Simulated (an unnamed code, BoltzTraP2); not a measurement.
# CsTlI2 (invented, alpha-NaFeO2 type): band edges, effective masses and transport

Aim: where do the bands of CsTlI2 (invented, alpha-NaFeO2 type) have their extrema, how heavy are electrons and holes, and what Seebeck coefficient follows?

Main program and level: unnamed code; DFT PBE, scalar-relativistic, plane waves, PAW.

## 1. The starting structure

The structure is trigonal, space group R-3m (No. 166). The conventional cell has a = 5.353 Å, b = 5.353 Å, c = 26.223 Å, α = 90.00°, β = 90.00°, γ = 120.00°. Cs has 6 I at 3.78 to 3.79 Å nearest. Tl has 6 I at 3.78 to 3.79 Å nearest. Nearest to I lie 3 Cs at 3.78 to 3.79 Å and 3 Tl at 3.78 to 3.79 Å. Farther neighbours and most contacts between anions are not listed.

## 2. A first look on a coarse mesh

A coarse mesh with broad smearing shows cheaply whether there is a gap and how far the cell is from rest. The later settings follow from it.

input.yaml

```yaml
crystal:
  lattice:
    - [2.676399, 1.54522, 8.741083]
    - [-2.676399, 1.54522, 8.741083]
    - [0.0, -3.09044, 8.741083]
  atoms:
    - { symbol: Cs, position: [1.0, 0.0, 0.0] }
    - { symbol: Tl, position: [0.5, 0.5, 0.5] }
    - { symbol: I, position: [0.25, 0.25, 0.25] }
    - { symbol: I, position: [0.75, 0.75, 0.75] }
kpoints:
  mp_grid: { grid: [6, 6, 6] }
hamiltonian:
  xc: pbe
scf:
  occupations: { method: gaussian, width: 0.1 }
output:
  forces: true
  stress: true
  eigenvalues: true
```

On the command line:

```sh
$ dft run input.yaml --threads 2 --pin off --max-ram 5120MiB --backend cpu --events-out ev --progress --plain --runs-dir out
```

Numbers of over 12 decimals in the logs are rounded to 6 here.

Log:

```text
basis.fft_grid_basis auto: the FFT boxes are laid along the combinations [[1, 0, -1], [0, 1, -1], [0, 0, 1]] of the cell's own vectors, 5.353, 5.353 and 9.271 Å long. The dense box has 36×36×64 points. Along the cell's own vectors, as sized, it would have 64×64×64, 3.16 times as many. Of the 12 symmetry operations that the crystal satisfies within crystal.symmetry.tolerance (time reversal apart; of a slab, those that [...]
Engine: dft, x86_64-unknown-linux-gnu
Pseudopotentials: kind: paw
Pseudopotential: Cs, paw, valence charge 9, recommended cutoff 420 eV (normal), Cs.paw
Pseudopotential: Tl, paw, valence charge 13, recommended cutoff 420 eV (normal), Tl.paw
Pseudopotential: I, paw, valence charge 17, recommended cutoff 420 eV (normal), I.paw
Functional definition: PBE
  parameter kappa = 0.804
  parameter beta = 0.066725
  exchange = pbe_x(kappa = kappa, mu = beta*pi^2/3)
  correlation = pbe_c(beta = beta)
Crystal: 4 atoms, lattice volume = 216.899 Å³
Basis set: ecut = 420 eV, 4229 PW (Γ), FFT grids on a1−a3, a2−a3, a3, exchange–correlation on 72×72×128 points (8 copies of the dense FFT grid, shifted against one another)
Bands: 34, of which v1, the nominal top of the filled ones, is band 28 counted from 1 (27 counted from 0)
Symmetry: 12 space group operations
Space group: R-3m (ITA 166), of the structure as read, at distance tolerance 6.0e-5 Å
k-points: 32 of 216
Non-local potential: Cs, projectors of the file, l = 0: 3, l = 1: 2, l = 2: 2, l = 3: 2
Non-local potential: Tl, projectors of the file, l = 0: 2, l = 1: 2, l = 2: 2, l = 3: 1
Non-local potential: I, projectors of the file, l = 0: 2, l = 1: 2, l = 2: 2, l = 3: 2
PAW form: soft (Blöchl's): semilocal exchange-correlation on the pseudo side does not see the compensation charge
PAW one-centre angular grid: Cs, 194 points (default); XC on 64 Gauss nodes
PAW one-centre angular grid: Tl, 590 points (default); XC on 64 Gauss nodes
PAW one-centre angular grid: I, 590 points (default); XC on 64 Gauss nodes
Initial density: superposition of atomic densities (neutral atoms: chi_scale 0, normalization atom), corrected by the library's trained network
Initial wavefunctions: pseudopotential atomic-orbital guess
Functional: x = pbe(κ = 0.804, μ = 0.219515), c = pbe(β = 0.066725)
SCF iter   1: F=—  HF=-32145.112597 eV  |F-HF|=—  |Δ(HF+E_count)|=         —  Δρ=6.19e-4  dr2=1.94e-3  ethr=1.77e-3  ⟨swp⟩=9.5  Hψ=5262  notcnv=0
preconditioner: auto → Resta (q_TF=auto, 2.177 Å⁻¹)  ε∞=2.8  [insulator: Δε(μ)=3.138 eV  Ē_g=10.892 eV  σ=0.100 eV  W_gap=1.00  n_scr=36 (ndim 8)  ℏωp=14.7 eV  f_vac=0.170  D(μ)=0.00/eV (n_scr^D=0)  ε∞_Penn≈2.8]
SCF iter   2: F=—  HF=-32145.111154 eV  |F-HF|=—  |Δ(HF+E_count)|=   1.44e-3  Δρ=3.18e-4  dr2=2.45e-4  ethr=3.47e-6  ⟨swp⟩=2.2  Hψ=2335  notcnv=0
SCF iter   3: F=—  HF=-32145.111328 eV  |F-HF|=—  |Δ(HF+E_count)|=   1.73e-4  Δρ=1.60e-4  dr2=7.32e-5  ethr=4.38e-7  ⟨swp⟩=2.0  Hψ=1933  notcnv=0
automatic band count: iteration 3 solves 33 bands in place of 34: the levels show a gap, and the empty bands left out lie too high to hold charge; the band table lists the bands solved (type scf.n_extra_bands for more)
SCF iter   4: F=—  HF=-32145.111534 eV  |F-HF|=—  |Δ(HF+E_count)|=   2.06e-4  Δρ=4.32e-5  dr2=1.03e-5  ethr=1.31e-7  ⟨swp⟩=2.0  Hψ=1498  notcnv=0
SCF iter   5: F=—  HF=-32145.111560 eV  |F-HF|=—  |Δ(HF+E_count)|=   2.59e-5  Δρ=1.27e-5  dr2=5.09e-7  ethr=1.85e-8  ⟨swp⟩=2.0  Hψ=1581  notcnv=0
SCF iter   6: F=-32145.111561 eV  HF=-32145.111561 eV  |F-HF|=6.45e-8  |Δ(HF+E_count)|=   1.63e-6  Δρ=3.73e-6  dr2=2.57e-8  ethr=1.79e-10  ⟨swp⟩=10.0  Hψ=5312  notcnv=0
SCF 1 converged in 6 iterations: F = -32145.111561 eV  dr2 = 2.57e-8
  greatest PAW one-centre occupation: 0.999 electrons in one spin orbital (limit 2), on the I atom at site 3 (counted from 0), in its partial waves of l = 2
SCF converged after 6 iterations
Free energy (F): -32145.111561 eV
Harris-Foulkes:  -32145.111561 eV  (|F-HF|=6.45e-8)
Internal energy: -32145.111561 eV  (E = F + TS)
E sigma→0 (E₀):  -32145.111561 eV
Fermi energy:    3.921252 eV
--- Per-component energies (eV) ---
  E_band       = -962.399480
  E_kinetic    = 849.922601
  E_local      = -6219.898565  (includes V_loc(G=0)·N_el)
  E_nonlocal   = 167.187480
  E_hartree    = 2944.983180
  E_xc         = -660.856488
  E_vxc        = -524.736759  (∫ρ·V_xc dr)
  E_paw        = -24862.151674  (= ΣΔE_a)
  E_vpaw       = -1124.837848  (= ΣTr[D̂ρ^β])
  E_aug_tail   = 0.000009  (compensation charges beyond the density's cutoff)
  E_ewald      = -4364.298105
  E_smearing   = -0.000000  (= −TS)
  E_closure    = -0.000000  (closes the sum)
  Σ components = -32145.111561   (vs F -32145.111561, Δ=0.00e0)
--- Forces (eV/Å), atoms counted from 1 ---
  atom   1  Cs     0.00000000     0.00000000     0.00000000
  atom   2  Tl    -0.00000000     0.00000000     0.00000000
  atom   3  I      0.00000000    -0.00000000    -0.36058586
  atom   4  I      0.00000000     0.00000000     0.36058586
  max |Σ_I F_I| component: 5.55e-17 eV/Å
--- Stress (GPa, compression-positive) ---
       -0.194138       0.000000       0.000000
        0.000000      -0.194138      -0.000000
        0.000000      -0.000000      -0.218767
  P = ⅓ Tr σ = -0.2023 GPa (-2.023 kbar)
--- Band table (eV; the first three rows and the last of 32) ---
  k-point 0: bands = [... 24 lower, 1.8824, 2.0388, 2.0522, 2.0522, 5.8377, 6.7744, 6.7744, 7.5109, ... 1 higher]
  k-point 1: bands = [... 24 lower, 1.8173, 2.0537, 2.0558, 2.2387, 6.0201, 6.2959, 6.7726, 8.0170, ... 1 higher]
  k-point 2: bands = [... 24 lower, 1.6968, 1.8898, 2.0527, 2.2502, 6.0441, 6.6241, 6.7808, 7.8098, ... 1 higher]
  k-point 31: bands = [... 24 lower, 1.8496, 2.0933, 2.0933, 2.3530, 5.4895, 6.6188, 6.6188, 8.0152, ... 1 higher]
```

Run time: 3.7 s. Hardware: 2 threads of Intel Xeon Platinum 8488C (Sapphire Rapids), shared host; peak memory 0.63 GiB; 7.2 s of CPU time.

Numbers from this step:

| Item | Value |
| --- | --- |
| free energy | -32145.1116 eV |
| pressure | -0.2023 GPa |
| energy per atom | -8036.2779 eV |
| volume per atom | 54.22 Å³ |
| VBM k | -0.5, -0.5, -0.5 |
| CBM k | -0.5, -0.5, -0.5 |
| gap on the ground-state mesh | 3.136 eV |
| direct gap on the ground-state mesh | 3.136 eV |

Force by atom:

| atom | x (eV/Å) | y (eV/Å) | z (eV/Å) | size |
| --- | --- | --- | --- | --- |
| Cs1 | 0.000 | 0.000 | 0.000 | 0.000 |
| Tl2 | 0.000 | 0.000 | 0.000 | 0.000 |
| I3 | 0.000 | 0.000 | -0.361 | 0.361 |
| I4 | 0.000 | 0.000 | 0.361 | 0.361 |

The cell starts near rest (-0.2 GPa), and the mesh shows a gap of 3.14 eV.

## 3. Relaxing the structure

Gaps and masses hang on the geometry, which is therefore relaxed at this level first.

input.yaml, the sections that differ from step 2:

```yaml
scf:
  occupations: { method: gaussian, width: 0.02 }
output:
  forces: true
  stress: true
  eigenvalues: true
  write_density: true
  write_potential: true
  elf: true
  volumetric_format: npy
relax:
  adjacent_minimum: "off"
  f_tol: 0.005
  max_steps: 80
  cell: { stress_tol: 0.05 }
# crystal, kpoints, hamiltonian: as in step 2
```

Log:

```text
[...]
Crystal: 4 atoms, lattice volume = 216.899 Å³
Basis set: ecut = 420 eV, 4229 PW (Γ), FFT grids on a1−a2, a2, −a2+a3, exchange–correlation on 72×128×72 points (8 copies of the dense FFT grid, shifted against one another)
Bands: 34, of which v1, the nominal top of the filled ones, is band 28 counted from 1 (27 counted from 0)
Symmetry: 12 space group operations
[...]
k-points: 32 of 216
[...]
SCF iter   1: F=—  HF=-32145.112273 eV  |F-HF|=—  |Δ(HF+E_count)|=         —  Δρ=6.07e-4  dr2=1.83e-3  ethr=1.77e-3  ⟨swp⟩=10.6  Hψ=5437  notcnv=0  defer=1
[...]
SCF iter   6: F=-32145.111561 eV  HF=-32145.111561 eV  |F-HF|=6.52e-8  |Δ(HF+E_count)|=   1.61e-6  Δρ=3.77e-6  dr2=2.52e-8  ethr=1.79e-10  ⟨swp⟩=15.8  Hψ=8791  notcnv=0
SCF 1 converged in 6 iterations: F = -32145.111561 eV  dr2 = 2.52e-8
[...]
relax step   1: F+E_penalty+E_count = -32145.11156127 eV  Δ(F+E_penalty+E_count) = +0.000e0 eV  max|allowed force component| = 3.606e-1 eV/Å  Δτ_max = 0.0000 Å  P = -0.202 GPa  Ω = 216.899 Å³  (6 SCF iters, dr2 threshold 1.00e-7 eV, accepted)
Crystal: 4 atoms, lattice volume = 215.231 Å³
Basis set: ecut = 420 eV, 4205 PW (Γ), FFT grids on a1−a2, a2, −a2+a3, exchange–correlation on 72×128×72 points (8 copies of the dense FFT grid, shifted against one another)
[...]
iter 1 solved again at ethr=9.82e-5 eV; its pass at ethr=3.10e-3 eV (dr2=5.50e-2 eV) is discarded
[...]
SCF iter   6: F=-32145.176861 eV  HF=-32145.176860 eV  |F-HF|=1.71e-7  |Δ(HF+E_count)|=   1.02e-6  Δρ=7.98e-6  dr2=1.31e-7  ethr=7.14e-10  ⟨swp⟩=12.8  Hψ=8662  notcnv=0
SCF 2 converged in 6 iterations: F = -32145.176861 eV  dr2 = 1.31e-7
relax step   2: F+E_penalty+E_count = -32145.17686052 eV  Δ(F+E_penalty+E_count) = -6.530e-2 eV  max|allowed force component| = 1.703e-1 eV/Å  Δτ_max = 0.1183 Å  P = -0.235 GPa  Ω = 215.231 Å³  energy of the carried Pulay correction = +1.186e-4 eV  (6 SCF iters, dr2 threshold 4.00e-7 eV, accepted)
Crystal: 4 atoms, lattice volume = 210.141 Å³
Basis set: ecut = 420 eV, 4133 PW (Γ), FFT grids on a1−a2, a2, −a2+a3, exchange–correlation on 72×128×72 points (8 copies of the dense FFT grid, shifted against one another)
[...]
SCF iter   6: F=-32145.198962 eV  HF=-32145.198962 eV  |F-HF|=2.09e-7  |Δ(HF+E_count)|=   2.15e-6  Δρ=6.41e-6  dr2=1.03e-7  ethr=7.14e-10  ⟨swp⟩=13.3  Hψ=8388  notcnv=0
SCF 3 converged in 6 iterations: F = -32145.198962 eV  dr2 = 1.03e-7
relax step   3: F+E_penalty+E_count = -32145.19896173 eV  Δ(F+E_penalty+E_count) = -2.210e-2 eV  max|allowed force component| = 2.409e-2 eV/Å  Δτ_max = 0.1148 Å  P = -0.029 GPa  Ω = 210.141 Å³  energy of the carried Pulay correction = +4.861e-4 eV  (6 SCF iters, dr2 threshold 4.00e-7 eV, accepted)
[...]
relax step   4: F+E_penalty+E_count = -32145.19931313 eV  Δ(F+E_penalty+E_count) = -3.514e-4 eV  max|allowed force component| = 2.199e-3 eV/Å  Δτ_max = 0.0122 Å  P = -0.023 GPa  Ω = 210.028 Å³  energy of the carried Pulay correction = +4.944e-4 eV  (5 SCF iters, dr2 threshold 3.63e-8 eV, accepted)
[...]
relax step   5: F+E_penalty+E_count = -32145.19937217 eV  Δ(F+E_penalty+E_count) = -5.904e-5 eV  max|allowed force component| = 2.742e-4 eV/Å  Δτ_max = 0.0013 Å  P = -0.006 GPa  Ω = 209.687 Å³  energy of the carried Pulay correction = +5.193e-4 eV  (7 SCF iters, accepted)
[...]
SCF iter   1: F=—  HF=-32145.198811 eV  |F-HF|=—  |Δ(HF+E_count)|=         —  Δρ=2.55e-5  dr2=2.53e-7  ethr=4.43e-7  ⟨swp⟩=3.2  Hψ=8317  notcnv=0
eigensolver tolerance schedule: the retry pair's looser diagonalisation over-reported the residual by 980.42 of it (diagonalisation noise at 0.16 of the residual, at the tolerance the schedule requests for it); recorded, not acted on — ethr = c·dr2/N_el stays at c = 1.0e-1
[...]
SCF iter   2: F=—  HF=-32145.198844 eV  |F-HF|=—  |Δ(HF+E_count)|=   3.35e-5  Δρ=1.27e-5  dr2=5.08e-8  ethr=4.51e-10  ⟨swp⟩=2.7  Hψ=2168  notcnv=0
[...]
SCF iter   5: F=-32145.198844 eV  HF=-32145.198844 eV  |F-HF|=3.64e-12  |Δ(HF+E_count)|=  3.27e-11  Δρ=2.80e-8  dr2=2.40e-12  ethr=1.00e-12  ⟨swp⟩=7.1  Hψ=5112  notcnv=0
SCF 6 converged in 5 iterations: F = -32145.198844 eV  dr2 = 2.40e-12
relax step   6: F+E_penalty+E_count = -32145.19884444 eV  Δ(F+E_penalty+E_count) = +5.277e-4 eV  max|allowed force component| = 2.769e-4 eV/Å  Δτ_max = 0.0000 Å  P = -0.006 GPa  Ω = 209.687 Å³  stress off target by 6.08e-3 GPa  SCF on the basis re-selected at this cell (its energy is not comparable with the rows above)  (5 SCF iters)
basis re-selected at this cell: Δ(F+E_penalty+E_count) = +5.277e-4 eV, ΔP = +0.000 GPa vs the last step (what re-selecting the basis moved, of the pressure what is left beyond the Pulay correction that the steps carried, after the strain that the cell walked since its last selection, with what the two solves' SCF thresholds leave and, on support functions, any second-order correction that the steps lacked; it is no m [...]
SCF converged after 5 iterations
Free energy (F): -32145.198844 eV
[...]
Internal energy: -32145.198844 eV  (E = F + TS)
E sigma→0 (E₀):  -32145.198844 eV
Fermi energy:    4.294362 eV
[...]
--- Forces (eV/Å), atoms counted from 1 ---
  atom   1  Cs     0.00000000    -0.00000000     0.00000000
  atom   2  Tl     0.00000000     0.00000000     0.00000000
  atom   3  I      0.00000000     0.00000000    -0.00027689
  atom   4  I     -0.00000000    -0.00000000     0.00027689
  max |Σ_I F_I| component: 2.10e-30 eV/Å
--- Stress (GPa, compression-positive) ---
       -0.006080       0.000000      -0.000000
        0.000000      -0.006080      -0.000000
       -0.000000      -0.000000      -0.005176
  P = ⅓ Tr σ = -0.0058 GPa (-0.058 kbar)
--- Band table (eV; the first three rows and the last of 32) ---
  k-point 0: bands = [... 24 lower, 2.2260, 2.2815, 2.2815, 2.3850, 6.1340, 7.2492, 7.2492, 7.5350, ... 2 higher]
  k-point 1: bands = [... 24 lower, 2.0599, 2.3306, 2.3377, 2.6456, 6.3929, 6.7384, 7.3129, 7.9996, ... 2 higher]
  k-point 2: bands = [... 24 lower, 1.8819, 2.2405, 2.3445, 2.6903, 6.4905, 7.3375, 7.4279, 7.9756, ... 2 higher]
  k-point 31: bands = [... 24 lower, 2.1516, 2.3335, 2.3335, 2.6720, 5.8437, 7.0518, 7.0518, 7.7810, ... 2 higher]
--- Relaxed structure (5 steps of the walk, 5 accepted, 1 SCFs on fresh bases) ---
  F+E_penalty+E_count = -32145.19884444 eV   max|allowed force component| = 2.769e-4 eV/Å   (the final SCF, on the basis selected at the relaxed cell)
  cell:  # Å, volume = 209.6872 Å³
    - [2.644643, 1.526885, 8.654604]
    - [-2.644643, 1.526885, 8.654604]
    - [0, -3.053771, 8.654604]
  atoms:
    - { symbol: Cs, position: [1.0, 5.551115123125783e-17, 0.0] }
    - { symbol: Tl, position: [0.500000, 0.500000, 0.500000] }
    - { symbol: I, position: [0.241626, 0.241626, 0.241626] }
    - { symbol: I, position: [0.758374, 0.758374, 0.758374] }
```

Run time: 27 s. Hardware: 2 threads; peak memory 0.68 GiB; 53 s of CPU time.

The steps of the relaxation:

| step | energy less that of the first step (eV) | largest force component (eV/Å) | pressure (GPa) | volume (Å³) |
| --- | --- | --- | --- | --- |
| 1 | 0.0000 | 0.3606 | -0.20 | 216.90 |
| 2 | -0.0653 | 0.1703 | -0.23 | 215.23 |
| 3 | -0.0874 | 0.0241 | -0.03 | 210.14 |
| 4 | -0.0878 | 0.0022 | -0.02 | 210.03 |
| 5 | -0.0878 | 0.0003 | -0.01 | 209.69 |
| 6* | -0.0873 | 0.0003 | -0.01 | 209.69 |

Relaxation steps marked * repeat the geometry before them on a plane-wave basis chosen anew for their cell, so energy and pressure can jump there.

The run keeps the 12 symmetry operations that it works with, so distortions that break them were not tested.

| conventional cell, symmetrised | before | after | change |
| --- | --- | --- | --- |
| a (Å) | 5.353 | 5.289 | -1.2 % |
| b (Å) | 5.353 | 5.289 | -1.2 % |
| c (Å) | 26.223 | 25.964 | -1.0 % |
| volume (Å³/atom) | 54.22 | 52.42 | -3.3 % |

The atoms that moved most (Å, as changes of fractional coordinates times the final cell):

| atom | dx | dy | dz | length |
| --- | --- | --- | --- | --- |
| I4 | 0.000 | 0.000 | 0.217 | 0.217 |
| I3 | 0.000 | 0.000 | -0.217 | 0.217 |

The relaxed structure:

```xyz
4
Lattice="2.6446 1.5269 8.6546 -2.6446 1.5269 8.6546 0.0000 -3.0538 8.6546" Properties=species:S:1:pos:R:3 pbc="T T T"
Cs    2.6446    1.5269    8.6546
Tl    0.0000    0.0000   12.9819
I     0.0000    0.0000    6.2735
I     0.0000    0.0000   19.6903
```

Numbers from this step:

```yaml
free_energy: -32145.1988 eV
pressure: -0.005779 GPa
energy_per_atom: -8036.2997 eV
volume_per_atom: 52.42 Å³
vbm_k: 0.1667, -0.5, -0.1667
gap_on_the_ground_state_mesh: 3.099 eV
direct_gap_on_the_ground_state_mesh: 3.172 eV
```

Valence density in the ac plane of the conventional cell at fractional y = 0.000, with atoms of Cs and Tl and I within 0.2 Å of it. It is the smooth field of the valence electrons, not physical close to the nuclei.

Values in e/Å³, 24 rows by 15 columns, each cell a mean:
```
 1  1  1  0  0  0  0  0  0  0  0  0  0  1  1
 0  0  0  0  0  0  0  0  0  0  0  0  0  0  0
 0  0  0  0  0  0  0  0  0  0  0  0  0  0  0
 0  0  0  0  0  0  0  0  0  0  0  0  0  0  0
 0  0  0  0  0  0  0  0  0  0  0  0  0  0  0
12  6  1  0  0  0  0  0  0  0  0  0  1  3  9
 3  1  1  0  0  0  0  0  0  0  0  0  0  1  2
 0  0  0  0  0  0  0  0  0  0  0  0  0  0  0
 0  0  0  0  0  0  0  0  0  0  0  0  0  0  0
 0  0  0  0  0  0  0  0  0  0  0  0  0  0  0
 0  0  0  0  0  0  0  0  0  0  0  0  0  0  0
 5  3  1  0  0  0  0  0  0  0  0  0  1  2  4
 3  2  1  0  0  0  0  0  0  0  0  0  0  1  3
 0  0  0  0  0  0  0  0  0  0  0  0  0  0  0
 0  0  0  0  0  0  0  0  0  0  0  0  0  0  0
 0  0  0  0  0  0  0  0  0  0  0  0  0  0  0
 0  0  0  0  0  0  0  0  0  0  0  0  0  0  0
 5  3  1  0  0  0  0  0  0  0  0  0  0  1  4
 9  5  1  0  0  0  0  0  0  0  0  0  1  2  8
 0  0  0  0  0  0  0  0  0  0  0  0  0  0  0
 0  0  0  0  0  0  0  0  0  0  0  0  0  0  0
 0  0  0  0  0  0  0  0  0  0  0  0  0  0  0
 0  0  0  0  0  0  0  0  0  0  0  0  0  0  0
 1  1  1  0  0  0  0  0  0  0  0  0  1  1  1
```
Columns run along a (5.3 Å), rows up along c (26.0 Å), edges of the conventional cell, whose origin can differ from the input's. Atoms in or near the plane, at fractional coordinates: Cs at (0.00, 0.00), Tl at (0.00, 0.50), I at (0.00, 0.24), I at (0.00, 0.76).

ELF in the ac plane of the conventional cell at fractional y = 0.000, with atoms of Cs and Tl and I within 0.2 Å of it. It is the smooth field of the valence electrons, not physical close to the nuclei.

Ten even steps from '_' (0.00) to '@' (0.84), each cell a mean:
```
**%%@@##--____....__..++%%@@##
----....::==**####++--....::--
______..--==++++++++--::______
..________..........________..
####**==::............--++####
==++##%%##--______::**%%%%**==
**##%%%%++::______..==##%%%%**
++==--..__..--==--::____::==++
__________....::::..__________
______..::==++++++==--..______
::::....::++######**--....::::
::--==--..__..........::====::
::--==--....::::::....::====--
::......--++##%%%%**==........
______..::----====--::..______
__________..::::::..__________
****==::__..::----..__..--++**
++**%%%%**--______..++##%%##**
==++##%%##--______..++%%%%**==
##**++--......::......::==**##
__________..........__________
______..--++******++==::______
++==::....--**##**==::..::--++
++##@@%%==__________::**@@@@**
```
Columns run along a (5.3 Å), rows up along c (26.0 Å), edges of the conventional cell, whose origin can differ from the input's. Atoms in or near the plane, at fractional coordinates: Cs at (0.00, 0.00), Tl at (0.00, 0.50), I at (0.00, 0.24), I at (0.00, 0.76).

Electrostatic potential energy in the ac plane of the conventional cell at fractional y = 0.000, with atoms of Cs and Tl and I within 0.2 Å of it. With pseudopotentials it is smooth inside the atoms' cores, unlike the true potential.

Values in eV, 24 rows by 15 columns, each cell a mean:
```
-17 -16 -11  -1   5   6   7   8   8   7   6   3  -6 -14 -17
  4   5   6   7   7   8   8   7   7   8   8   7   6   5   4
  8   8   8   8   8   8   7   7   7   7   8   8   8   8   8
  8   8   8   8   8   7   6   6   6   7   7   8   8   8   8
  0   2   5   7   8   7   7   6   6   7   7   8   6   4   1
  3  -5 -12   0   6   8   8   8   8   8   7   4  -8 -11   1
 -5  -6  -3   4   7   7   7   7   7   7   7   6   1  -6  -5
  7   7   7   7   7   6   5   4   5   5   6   7   7   7   7
  8   8   7   7   7   6   5   5   5   6   6   7   7   8   8
  8   8   8   8   8   7   7   7   7   7   8   8   8   8   8
  3   5   6   7   8   8   7   7   7   8   8   7   7   5   4
-19 -18 -12   1   6   7   8   8   8   8   7   4  -6 -16 -19
-17 -15  -8   2   6   8   8   8   8   8   7   4  -3 -13 -16
  5   6   7   7   8   8   7   7   7   8   8   8   7   6   6
  8   8   8   8   8   7   7   7   7   7   8   8   8   8   8
  8   8   7   7   6   6   5   5   5   5   6   7   7   8   8
  7   7   7   7   7   6   5   5   5   6   6   7   7   7   7
 -4  -7  -6   3   7   8   8   7   7   8   7   5  -2  -8  -5
 -1  -6 -10   1   7   8   8   8   8   8   7   5  -6 -10  -2
  4   5   7   8   8   7   6   6   6   7   7   8   7   6   4
  8   8   8   8   8   7   7   6   6   7   8   8   8   8   8
  8   8   8   8   8   8   7   7   7   7   8   8   8   8   8
  2   3   5   6   7   8   8   8   8   8   7   7   6   4   2
-18 -18 -14  -2   4   6   7   8   7   7   5   2  -9 -17 -18
```
Columns run along a (5.3 Å; values clipped at the 3rd and 97th percentile), rows up along c (26.0 Å), edges of the conventional cell, whose origin can differ from the input's. Atoms in or near the plane, at fractional coordinates: Cs at (0.00, 0.00), Tl at (0.00, 0.50), I at (0.00, 0.24), I at (0.00, 0.76).

(Continued in part 2 of 3.)

[Launcher and loader lines and one remark on files are left out of these logs.]

[Logs are printed without paths, hosts, clocks, repeated set-up lines and the standing remarks that a program may print on its own settings, such as how far it seeks lower states.]

[Hosts, paths, dates, database ids (printed as entryN), source tags and the programs' standing remarks are cut or masked in the printed files.]
